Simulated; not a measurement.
# 1T-SnSSe bilayer, AA: gap against applied field, fitted and tested on a withheld row

System: 1T-SnSSe bilayer, AA, 2 Se, 2 Sn and 2 S in the cell. Cell as run: a = 3.750, b = 3.750, c = 26.988 Å, angles 90.0, 90.0, 120.0°, 6 atoms. From the study “1T-SnSSe bilayer (AA) in a perpendicular field”.

Method: plane-wave DFT, PBE-D3(BJ), built-in PAW; response to a field along the normal, atoms held. The program's warnings: xc potential rough in thin density. Semilocal functionals give gaps that are too small, and excitons are not included. Spin-orbit coupling is left out, which matters for the bands of elements this heavy.

The smaller of the gaps on the path and on the k-mesh, counted as 0 under 0.03 eV.

The table, with one value held back:

```csv
applied field (V/Å),gap (eV)
-0.1,0.8459
0,0.8056
0.1,0.7599
0.2,?
0.3,0.6627
```

What gap should the row at applied field = 0.2 V/Å hold? Fit a suitable law to the other rows.

**Law.** A field shifts band edges to first order where they sit on different layers and to second order through mixing, so the gap is fitted as a parabola in the field. In symbols, E_g = c0 + c1 F + c2 F², with gap in eV.

**Fit.** Least squares on 4 rows gives c0 = 0.804844, c1 = -0.428582 and c2 = -0.151818.

| applied field (V/Å) | computed | fit | computed − fit |
| --- | --- | --- | --- |
| -0.1 | 0.8459 | 0.84618 | -0.00028 |
| 0 | 0.8056 | 0.80484 | 0.00076 |
| 0.1 | 0.7599 | 0.76047 | -0.00057 |
| 0.3 | 0.6627 | 0.66261 | 0.00009 |

The linear term is -0.429 eV per V/Å and the quadratic one -0.152 eV per (V/Å)².

**Prediction.** At applied field = 0.2 V/Å the law predicts 0.71305 eV. The computed value is 0.7118 eV, 0.00125 below the prediction (0.2 % of it). The row lies between fitted rows, so this is an interpolation.

Wall times in the study that this comes from, which may hold more runs than are used here (PBE-D3(BJ), SnSeS, 6 atoms, k-mesh 12×12×1, cutoff 420 eV), all on 2 threads of Intel Xeon at 2.50GHz (Skylake/Cascade Lake), shared host:

| run | runs | wall time |
| --- | --- | --- |
| SCF, bands and DOS | 1 | 56 s |
| SCF and bands | 4 | 59 to 62 s each |

[Logs are printed without paths, hosts, clocks, repeated set-up lines and the standing remarks that a program may print on its own settings, such as how far it seeks lower states.]

[Hosts, paths, dates, database ids (printed as entryN), source tags and the programs' standing remarks are cut or masked in the printed files.]

[Maps of the electrostatic potential energy from the program leave out the sawtooth potential of an applied field or a dipole correction, so their vacuum need not be flat; planar profiles and work functions include it.]
